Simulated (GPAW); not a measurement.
Records of electronic-structure calculations.

```cif
data_vs2
_symmetry_space_group_name_H-M 'P 1'
_symmetry_Int_Tables_number 1
_cell_length_a 3.1856
_cell_length_b 3.1856
_cell_length_c 20.9896
_cell_angle_alpha 90.000
_cell_angle_beta 90.000
_cell_angle_gamma 120.000
_cell_volume 184.47
loop_
_atom_site_label
_atom_site_type_symbol
_atom_site_fract_x
_atom_site_fract_y
_atom_site_fract_z
_atom_site_occupancy
S1 S 0.33333 0.66667 0.42878 1
V2 V 0.00000 0.00000 0.50000 1
S3 S 0.33333 0.66667 0.57122 1
_calc_subject 'STM contrast on 2H-VS2 monolayer'
_calc_method 'GPAW, PAW setups; slab in vacuum (and 1 further level or step)'
_calc_program 'GPAW 26.7.0'
_calc_settings_of_one_run 'mode pw, cutoff 400 eV, PBE, k mesh (12, 12), fermi-dirac smearing, smearing width 0.05 eV, nbands 160, dipole on, probe 6.8 Å, height 3 Å, vac 9 Å, STM (-0.5, 0.5) V, collinear spin, starting moments 0 1 0 μB'
_calc_cost '2 runs, 5.6 min in all on 1 thread of AMD EPYC 9B45 (Zen 5), shared host (the runs of this entry)'
_calc_notes 'One magnetic start was tried; another order may lie lower. The layer’s cell and atoms come from the relaxation; spin-orbit coupling and temperature are left out.'
_calc_work_function_both_faces '5.95 eV'
_calc_dipole_along_the_normal '7.5e-5 e Å, near the numerical noise'
_calc_corrugation_at_minus_0p5_v '0.240 Å'
_calc_corrugation_at_0p5_v '0.550 Å'
```

[Logs are printed without paths, hosts, clocks, repeated set-up lines and the standing remarks that a program may print on its own settings, such as how far it seeks lower states.]

[Hosts, paths, dates, database ids (printed as entryN), source tags and the programs' standing remarks are cut or masked in the printed files.]
